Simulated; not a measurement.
## Ionisation potential and electron affinity of PtS2 (1T monolayer)

Aim: where the band edges of PtS2 (1T monolayer) lie below the vacuum, level by level.

Calculated with an electronic-structure code; density functionals and G0W0, plane waves, PAW, Coulomb interaction cut off across the vacuum.

## Step 1: The structure

The cell holds 3 atoms: 1 Pt and 2 S. Cell: a = 3.541 Å, b = 3.541 Å, c = 28.200 Å, α = 90.0°, β = 90.0°, γ = 120.0°. Vacuum lies along c.

The structure was relaxed with PBE-D3(BJ). In the band run's own cell and settings the largest force is 0.06 eV/Å. The runs that relaxed it are not among those shown. Spin-orbit coupling is left out unless a step names it. The Coulomb interaction is cut off across the vacuum.

## Step 2: PBE, 6×6×1 mesh

The cheap functional maps the bands first; the places of the edges decide which points the dearer methods must see.

This step: DFT, PBE, plane waves, PAW; PAW set soft_1.

File input.yaml:

```yaml
crystal:
  lattice:
    - [3.5414836412, 0.0, 0.0]
    - [-1.7707418206, 3.0670148003, 0.0]
    - [0.0, 0.0, 28.2]
  atoms:
    - { symbol: Pt, position: [0.0, 0.0, 0.5] }
    - { symbol: S, position: [0.3333333333, 0.6666666667, 0.5440355586] }
    - { symbol: S, position: [0.6666666667, 0.3333333333, 0.4559644414] }
  periodic: [true, true, false]
kpoints:
  mp_grid: { grid: [6, 6, 1] }
  band_path:
    path:
      - [0, 0, 0]
      - [0.5, 0, 0]
      - [0.3333333333333, 0.3333333333333, 0]
      - [0, 0, 0]
    npoints: 10
hamiltonian:
  xc: pbe
  pseudopotentials: { kind: paw, paw: { folder: soft_1 } }
scf:
  occupations: { method: fermi_dirac, width: 0.02 }
  n_extra_bands: 5
output:
  eigenvalues: true
  forces: true
  stress: true
  write_density: true
  write_potential: true
  elf: true
  volumetric_format: npy
```

Launch:

```console
$ dft run input.yaml --threads 4 --pin off --max-ram 17510MiB --backend cpu --events-out ev --progress --plain --runs-dir out
```

Numbers of over 12 decimals in the logs are rounded to 6 here.

Log:

```text
scf.n_extra_bands = 5 over 15 filled bands (N_el = 30.0): the run solves 20 bands
Engine: dft, aarch64-unknown-linux-gnu
Pseudopotentials: kind: paw
Pseudopotential: Pt, paw, valence charge 18, recommended cutoff 420 eV (normal), soft_1/Pt.paw
Pseudopotential: S, paw, valence charge 6, recommended cutoff 420 eV (normal), soft_1/S.paw
Functional definition: PBE
  parameter kappa = 0.804
  parameter beta = 0.066725
  exchange = pbe_x(kappa = kappa, mu = beta*pi^2/3)
  correlation = pbe_c(beta = beta)
Crystal: 3 atoms, lattice volume = 306.302 Å³
Basis set: ecut = 420 eV, 5945 PW (Γ), exchange–correlation on 48×48×384 points (8 copies of the dense FFT grid, shifted against one another)
Bands: 20, of which v1, the nominal top of the filled ones, is band 15 counted from 1 (14 counted from 0)
Symmetry: 12 space group operations
Space group: P-3m1 (ITA 164), of the structure as read, at distance tolerance 6.7e-5 Å
k-points: 7 of 36
Non-local potential: Pt, projectors of the file, l = 0: 3, l = 1: 2, l = 2: 2, l = 3: 1
Non-local potential: S, projectors of the file, l = 0: 2, l = 1: 2, l = 2: 1
PAW form: soft (Blöchl's): semilocal exchange-correlation on the pseudo side does not see the compensation charge
PAW one-centre angular grid: Pt, 590 points (default); XC on 64 Gauss nodes
PAW one-centre angular grid: S, 110 points (default); XC on 64 Gauss nodes
Initial density: superposition of atomic densities (neutral atoms: chi_scale 0, normalization atom)
Initial wavefunctions: pseudopotential atomic-orbital guess
Functional: x = pbe(κ = 0.804, μ = 0.219515), c = pbe(β = 0.066725)
SCF iter   1: F=—  HF=-14331.268263 eV  |F-HF|=—  |Δ(HF+E_count)|=         —  Δρ=4.35e-2  dr2=7.10e0  ethr=3.10e-3  ⟨swp⟩=16.9  Hψ=1433  notcnv=0
preconditioner: auto → none  [insulator: Δε(μ)=1.970 eV  Ē_g=9.829 eV  σ=0.020 eV  W_gap=1.00  n_scr=16 (ndim 8)  ℏωp=10.0 eV  f_vac=0.775  D(μ)=0.00/eV (n_scr^D=0)  ε∞_Penn≈2.0]
SCF iter   2: F=—  HF=-14332.458546 eV  |F-HF|=—  |Δ(HF+E_count)|=    1.19e0  Δρ=4.40e-2  dr2=1.22e1  ethr=3.10e-3  ⟨swp⟩=5.1  Hψ=529  notcnv=0  defer=7
SCF iter   3: F=—  HF=-14330.050093 eV  |F-HF|=—  |Δ(HF+E_count)|=    2.41e0  Δρ=1.28e-2  dr2=6.21e-1  ethr=3.10e-3  ⟨swp⟩=5.1  Hψ=511  notcnv=0  defer=6
SCF iter   4: F=—  HF=-14329.948471 eV  |F-HF|=—  |Δ(HF+E_count)|=   1.02e-1  Δρ=3.58e-3  dr2=5.00e-2  ethr=2.07e-3  ⟨swp⟩=4.0  Hψ=312  notcnv=0  defer=7
SCF iter   5: F=—  HF=-14329.939168 eV  |F-HF|=—  |Δ(HF+E_count)|=   9.30e-3  Δρ=9.59e-4  dr2=4.61e-3  ethr=1.67e-4  ⟨swp⟩=4.3  Hψ=322  notcnv=0  defer=7
SCF iter   6: F=—  HF=-14329.938194 eV  |F-HF|=—  |Δ(HF+E_count)|=   9.73e-4  Δρ=1.72e-4  dr2=2.73e-4  ethr=1.54e-5  ⟨swp⟩=3.7  Hψ=333  notcnv=0  defer=7
SCF iter   7: F=—  HF=-14329.938140 eV  |F-HF|=—  |Δ(HF+E_count)|=   5.42e-5  Δρ=4.55e-5  dr2=4.07e-6  ethr=9.11e-7  ⟨swp⟩=3.4  Hψ=266  notcnv=0  defer=7
SCF iter   8: F=—  HF=-14329.938180 eV  |F-HF|=—  |Δ(HF+E_count)|=   3.93e-5  Δρ=8.31e-6  dr2=4.13e-7  ethr=1.36e-8  ⟨swp⟩=3.7  Hψ=336  notcnv=0  defer=7
SCF iter   9: F=-14329.938180 eV  HF=-14329.938180 eV  |F-HF|=1.15e-8  |Δ(HF+E_count)|=   7.86e-8  Δρ=3.87e-6  dr2=2.55e-8  ethr=3.33e-10  ⟨swp⟩=29.1  Hψ=1710  notcnv=0
SCF 1 converged in 9 iterations: F = -14329.938180 eV  dr2 = 2.55e-8
[...]
NSCF: frozen V_eff on 31 k-points
WARN: The input density's exchange-correlation potential varies sharply where the density is thin. Do not read a vacuum level from v_tot or v_xc, or from such a field of the output density. On a cell that repeats whose density bears no net charge and no dipole along the vacuum's axis use v_es (v_loc + v_h of the components); under efield.dipole_correction with no amplitude use v_es + v_field, which holds any external [...]
SCF converged after 9 iterations
Free energy (F): -14329.938180 eV
Harris-Foulkes:  -14329.938180 eV  (|F-HF|=1.15e-8)
Internal energy: -14329.938180 eV  (E = F + TS)
E sigma→0 (E₀):  -14329.938180 eV
Fermi energy:    -5.318531 eV
--- Per-component energies (eV) ---
  E_band       = -807.865673
  E_kinetic    = 805.346605
  E_local      = -47227.549006  (includes V_loc(G=0)·N_el)
  E_nonlocal   = 271.802840
  E_hartree    = 23057.300644
  E_xc         = -409.287358
  E_vxc        = -435.664031  (∫ρ·V_xc dr)
  E_paw        = -10700.381074  (= ΣΔE_a)
  E_vpaw       = -336.385242  (= ΣTr[D̂ρ^β])
  E_aug_tail   = 0.001106  (compensation charges beyond the density's cutoff)
  E_ewald      = 19872.828065
  E_smearing   = -0.000000  (= −TS)
  E_closure    = -0.000000  (closes the sum)
  Σ components = -14329.938180   (vs F -14329.938180, Δ=0.00e0)
--- Forces (eV/Å), atoms counted from 1 ---
  atom   1  Pt    -0.00000000     0.00000000     0.00000000
  atom   2  S     -0.00000000    -0.00000000     0.06354869
  atom   3  S      0.00000000     0.00000000    -0.06354869
  max |Σ_I F_I| component: 2.31e-18 eV/Å
--- 2D stress c σ (N/m, compression-positive) ---
        1.287543      -0.000000       0.000000
       -0.000000       1.287543       0.000000
        0.000000       0.000000       0.000000
  P = ½ c Tr σ = 1.2875 N/m
--- Band table (eV; the first three rows and the last of 7) ---
  k-point 0: bands = [... 11 lower, -7.1739, -7.0594, -6.5916, -6.5916, -3.1068, -3.1068, -0.9169 (-0.9173°), -0.5583, ... 1 higher]
  k-point 1: bands = [... 11 lower, -8.0826, -6.6556, -6.5235, -6.3693, -4.2810, -3.4442, -0.2284 (-0.2297°), -0.0346, ... 1 higher]
  k-point 2: bands = [... 11 lower, -8.4692, -7.5312, -7.1642, -6.7911, -4.1526, -3.4846, -0.6172, 1.0063, ... 1 higher]
  k-point 6: bands = [... 11 lower, -8.8132, -8.6501, -7.0467, -7.0467, -4.1752, -4.1752, 0.5212, 2.6074, ... 1 higher]
  ° read free of the cell's end (the report's vacuum.weakly_bound_levels)
```

It took 2.3 s on 4 threads of Arm Neoverse V1, shared host; peak memory 0.52 GiB.

Numbers from this step:

```yaml
filled_bands: 15
gap: 1.819 eV
valence_top_at: k = (0.150, 0.000, 0.000)
conduction_bottom_at: k = (0.250, 0.000, 0.000)
least_direct_gap: 1.939 eV
cell_height: 28.20 Å
thickness_between_outer_atoms: 2.484 Å
ionisation_potential_top_face: 6.360 eV
electron_affinity_top_face: 4.542 eV
```

The gap is indirect, with the least direct gap 0.12 eV higher.

The planar mean of the electrostatic potential energy by height above the sheet's middle:

| height above the sheet's middle (Å) | planar mean of the electrostatic potential energy (eV) |
| --- | --- |
| -5.0 | -6.5e-4 |
| -4.5 | -0.00239 |
| -4.0 | -0.00992 |
| -3.5 | -0.0429 |
| -3.0 | -0.191 |
| -2.5 | -0.859 |
| -2.0 | -4.19 |
| -1.5 | -11.0 |
| -1.0 | -13.4 |
| -0.5 | -16.7 |
| 0.0 | -19.7 |
| 0.5 | -16.7 |
| 1.0 | -13.4 |
| 1.5 | -11.0 |
| 2.0 | -4.19 |
| 2.5 | -0.859 |
| 3.0 | -0.191 |
| 3.5 | -0.0429 |
| 4.0 | -0.00992 |
| 4.5 | -0.00239 |
| 5.0 | -6.5e-4 |

## Step 3: HSE06, 6×6×1 mesh

HSE06 mixes in a quarter of exact exchange at short range. Exchange couples all pairs of k points, which makes a full band path dear, so levels are read on the mesh and at chosen points.

This step: DFT, HSE06, plane waves, PAW; PAW set soft_1.

File input.yaml:

```yaml
crystal:
  lattice:
    - [3.5414836412, 0.0, 0.0]
    - [-1.7707418206, 3.0670148003, 0.0]
    - [0.0, 0.0, 28.2]
  atoms:
    - { symbol: Pt, position: [0.0, 0.0, 0.5] }
    - { symbol: S, position: [0.3333333333, 0.6666666667, 0.5440355586] }
    - { symbol: S, position: [0.6666666667, 0.3333333333, 0.4559644414] }
  periodic: [true, true, false]
kpoints:
  mp_grid: { grid: [6, 6, 1] }
  band_path:
    path:
      - [0.0, 0.0, 0.0]
      - [0.5, 0.0, 0.0]
      - [0.3333333333, 0.3333333333, 0.0]
      - [0.15, 0.0, 0.0]
      - [0.25, 0.0, 0.0]
      - [0.2, 0.0, 0.0]
    npoints: 1
hamiltonian:
  xc: hse06
  pseudopotentials: { kind: paw, paw: { folder: soft_1 } }
scf:
  occupations: { method: fixed }
  n_extra_bands: 5
output:
  eigenvalues: true
```

Log:

```text
[...]
davidson cushion auto → on  (no smearing: the cushion is to keep the highest requested band from converging to the state above it; pin scf.eigensolver.cushion to override)
Crystal: 3 atoms, lattice volume = 306.302 Å³
Basis set: ecut = 420 eV, 5945 PW (Γ)
Bands: 20, of which v1, the nominal top of the filled ones, is band 15 counted from 1 (14 counted from 0)
[... 1 set-up line left out ...]
[...]
k-points: 7 of 36
[...]
iter 1 solved again at ethr=2.51e-2 eV; its pass at ethr=1.00e-1 eV (dr2=7.53e0 eV) is discarded
[...]
SCF iter   6: F=-14329.941466 eV  HF=-14329.941794 eV  |F-HF|=3.28e-4  |Δ(HF+E_count)|=   3.71e-3  Δρ=2.69e-4  dr2=3.83e-4  ethr=1.05e-6  ⟨swp⟩=5.4  Hψ=874  notcnv=0  defer=4
SCF 1 stopped early in 6 iterations: F = -14329.941466 eV  dr2 = 3.83e-4
[...]
NSCF: frozen V_eff on 6 k-points
hybrid SCF converged: 2 outer / 10 inner (+6 warm-up), last move |dexx| = 1.71e-6 eV, tail = 8.65e-8 eV
Stability not checked: this state was not tested for a lower state beside it, because the functional holds exact exchange (a hybrid, or Hartree-Fock), whose exchange loop this test does not read (fock_operator; see scf.lower_state_search)
Free energy (F): -14333.129786 eV
Frozen-core exchange: fock
[...]
Internal energy: -14333.129786 eV  (E = F + TS)
E sigma→0 (E₀):  -14333.129786 eV
Fermi energy:    -7.047631 eV
[...]
--- Band table (eV; the first three rows and the last of 7) ---
  k-point 0: bands = [... 11 lower, -8.1855, -7.6468, -7.1335, -7.1335, -2.8444, -2.8444, -0.6738, -0.3688, ... 1 higher]
  k-point 1: bands = [... 11 lower, -9.0620, -7.2380, -7.1644, -7.1644, -4.1137, -3.1782, -0.0519, 0.1015, ... 1 higher]
  k-point 2: bands = [... 11 lower, -9.5436, -8.3825, -7.9723, -7.5720, -3.9530, -3.2042, -0.1729, 1.3203, ... 1 higher]
  k-point 6: bands = [... 11 lower, -10.2164, -9.4143, -8.0575, -8.0575, -3.9360, -3.9360, 1.1666, 3.0771, ... 1 higher]
  the weakly bound empty levels are not read free of the cell's end (exact_exchange)
```

Run time: 62 s. Hardware: 4 threads; peak memory 3.7 GiB; 3.8 min of CPU time.

Numbers from this step:

* gap: 2.674 eV
* valence top at: k = (0.167, 0.167, 0.000)
* conduction bottom at: k = (0.250, 0.000, 0.000)
* least direct gap: 2.854 eV
* cell height: 28.20 Å
* thickness between outer atoms: 2.484 Å
* ionisation potential (top face): 7.048 eV
* electron affinity (top face): 4.374 eV
* exact-exchange fraction: 0.25

The gap stands +0.86 eV against PBE, and the valence top moves to (0.167, 0.167, 0.000).

## Step 4: G0W0@PBE, 197 bands, 6×6×1 mesh

Now the one-shot GW correction: screening in the RPA, then the self-energy of the levels asked for. This step takes PAW set soft_1 files.

This step: G0W0 on PBE, plane waves, PAW; PAW set soft_1.

File input.yaml:

```yaml
crystal:
  lattice:
    - [3.5414836412, 0.0, 0.0]
    - [-1.7707418206, 3.0670148003, 0.0]
    - [0.0, 0.0, 28.2]
  atoms:
    - { symbol: Pt, position: [0.0, 0.0, 0.5] }
    - { symbol: S, position: [0.3333333333, 0.6666666667, 0.5440355586] }
    - { symbol: S, position: [0.6666666667, 0.3333333333, 0.4559644414] }
  periodic: [true, true, false]
kpoints:
  mp_grid: { grid: [6, 6, 1] }
hamiltonian:
  xc: pbe
  pseudopotentials: { kind: paw, paw: { folder: soft_1 } }
scf:
  occupations: { method: fixed }
gw:
  n_empty_bands: 182
  ecut_chi: 41
  qp_bands: [v2, c2]
  qp_kpoints: band_edges
  screening: { model: contour_deformation }
```

Log:

```text
[...]
Crystal: 3 atoms, lattice volume = 306.302 Å³
Basis set: ecut = 420 eV, 5945 PW (Γ)
Bands: 19, of which v1, the nominal top of the filled ones, is band 15 counted from 1 (14 counted from 0)
[... 1 set-up line left out ...]
[...]
k-points: 7 of 36
[...]
1    17     -3.4442   -16.3573    -2.9593   -20.3067  0.7097    -2.3970    -2.4541  root
[...]
6    14     -7.0467   -25.6494     3.7335   -21.7719  0.7077    -7.1916    -7.1908  root
     6    15     -7.0467   -25.6494     3.7335   -21.7719  0.7077    -7.1916    -7.1908  root
     6    16     -4.1752   -16.2100    -2.8814   -20.0417  0.7248    -3.1878    -3.2249  root
     6    17     -4.1752   -16.2100    -2.8814   -20.0417  0.7248    -3.1878    -3.2249  root
[key lines of the parts left out:]
SCF converged after 9 iterations
Free energy (F): -14329.938232 eV
Fermi energy:    -6.362007 eV
```

The job ended after 25 s (4 threads; peak memory 1 GiB).

Numbers from this step:

```yaml
bands_summed: 197
plane_waves_in_the_screening_matrix: 167
g0w0_gap_on_the_mesh: 3.081 eV
k_of_the_valence_top: 0.1667, 0.1667, 0
k_of_the_conduction_bottom: 0, 0.1667, 0
starting_gap_on_the_mesh: 2.081 eV
least_direct_g0w0_gap_on_the_computed_points: 3.105 eV
```

The gap on the mesh goes from 2.08 eV to 3.08 eV, a correction of +1.00 eV. Between the two edge states, bare exchange in place of the xc potential would open the gap by 6.06 eV, and correlation takes back 5.06 eV. The start differs from the 1.82 eV found before because this mesh misses an edge.

## Step 5: G0W0@PBE, 466 bands, 6×6×1 mesh

Another rung: the empty bands reach about as high as the screening cutoff, so the two stay in balance.

input.yaml, as its differences from that of step 4:

```diff
@@ -17,5 +17,6 @@
   occupations: { method: fixed }
+  convergence: { dr2_threshold: 1.0e-10 }
 gw:
-  n_empty_bands: 182
-  ecut_chi: 41
+  n_empty_bands: 451
+  ecut_chi: 75.0
   qp_bands: [v2, c2]
```

Log:

```text
[...]
Crystal: 3 atoms, lattice volume = 306.302 Å³
Basis set: ecut = 420 eV, 5945 PW (Γ)
Bands: 19, of which v1, the nominal top of the filled ones, is band 15 counted from 1 (14 counted from 0)
[... 1 set-up line left out ...]
[...]
k-points: 7 of 36
[...]
1    17     -3.4440   -16.3573    -3.2174   -20.3067  0.7044    -2.6866    -2.7119  root
[...]
6    14     -7.0465   -25.6496     3.4836   -21.7720  0.7029    -7.4466    -7.4405  root
     6    15     -7.0465   -25.6496     3.4836   -21.7720  0.7029    -7.4466    -7.4405  root
     6    16     -4.1750   -16.2100    -3.1321   -20.0417  0.7195    -3.4579    -3.4754  root
     6    17     -4.1750   -16.2100    -3.1321   -20.0417  0.7195    -3.4579    -3.4754  root
[key lines of the parts left out:]
SCF converged after 11 iterations
Free energy (F): -14329.938232 eV
Fermi energy:    -6.361809 eV
```

The job ended after 1.9 min (4 threads; peak memory 2.5 GiB; 7.4 min of CPU time).

Numbers from this step:

| Item | Value |
| --- | --- |
| bands summed | 466 |
| plane waves in the screening matrix | 477 |
| G0W0 gap on the mesh | 3.121 eV |
| k of the valence top | 0.1667, 0.1667, 0 |
| k of the conduction bottom | 0, 0.1667, 0 |
| starting gap on the mesh | 2.081 eV |
| least direct G0W0 gap on the computed points | 3.128 eV |

Against the run with 6×6×1 mesh, 182 empty bands, screening to 41 eV, PAW set soft_1 files, the gap moves by +0.04 eV.

## Step 6: Edges on one scale

Energies in eV below the vacuum level of the top face. Times are wall times on 4 threads of Arm Neoverse V1, shared host, good to a factor of about two.

| level | mesh | ionisation potential | electron affinity | difference | time |
| --- | --- | --- | --- | --- | --- |
| PBE | 6×6×1 | 6.36 | 4.54 | 1.82 | 2.3 s |
| HSE06 | 6×6×1 | 7.05 | 4.37 | 2.67 | 62 s |
| G0W0@PBE, 197 bands | 6×6×1 | 6.46 | 3.38 | 3.08 | 25 s |
| G0W0@PBE, 466 bands | 6×6×1 | 6.74 | 3.62 | 3.12 | 1.9 min |

## Step 7: Summary of results

```json
{
 "PBE": "IP 6.36 eV, EA 4.54 eV",
 "HSE06": "IP 7.05 eV, EA 4.37 eV",
 "G0W0@PBE, 466 bands (short of the band limit)": "IP 6.74 eV, EA 3.62 eV",
 "estimated G0W0 limit": "IP 6.95 eV, EA 3.80 eV",
 "known limits": "not at the basis limit; coarse mesh for a sheet; no spin polarisation; d states lean on the start; no spin-orbit coupling"
}
```

From 197 to 466 bands the ionisation potential grows by +0.28 eV while the gap changes by +0.04 eV. A line in one over the bands estimates limits of 6.95 eV and 3.80 eV. The 6×6×1 mesh misses a band edge: over a band path and the mesh of a run apart the PBE gap is 1.82 eV, so the G0W0 gap over the zone may lie about 0.26 eV below its value on the mesh. Absolute G0W0 levels, the valence edge above all, usually converge more slowly with bands than the gap, and all values hold for this one mesh. The mesh in the plane is coarse for a sheet; gap and any exciton binding can still move on denser ones. The runs have no spin polarisation. For a closed low-spin shell that is the natural state; where a d or f shell is open it is a constraint, and the gap is then not the crystal's own. With d states at the gap, one-shot GW leans hard on its start. The many-body steps are scalar-relativistic: spin-orbit coupling is not in them.

[Paths, hosts, dates, memory and timing lines, banners, echoed tables and standing remarks are left out of the program output.]

[Logs are printed without paths, hosts, clocks, repeated set-up lines and the standing remarks that a program may print on its own settings, such as how far it seeks lower states.]

[Runs of the session that timed out or met a known fault of the program may be left out.]

[Cells called generated may have been cut or substituted from an entry of the Crystallography Open Database or the Materials Project.]

[Hosts, paths, dates, database ids (printed as entryN), source tags and the programs' standing remarks are cut or masked in the printed files.]
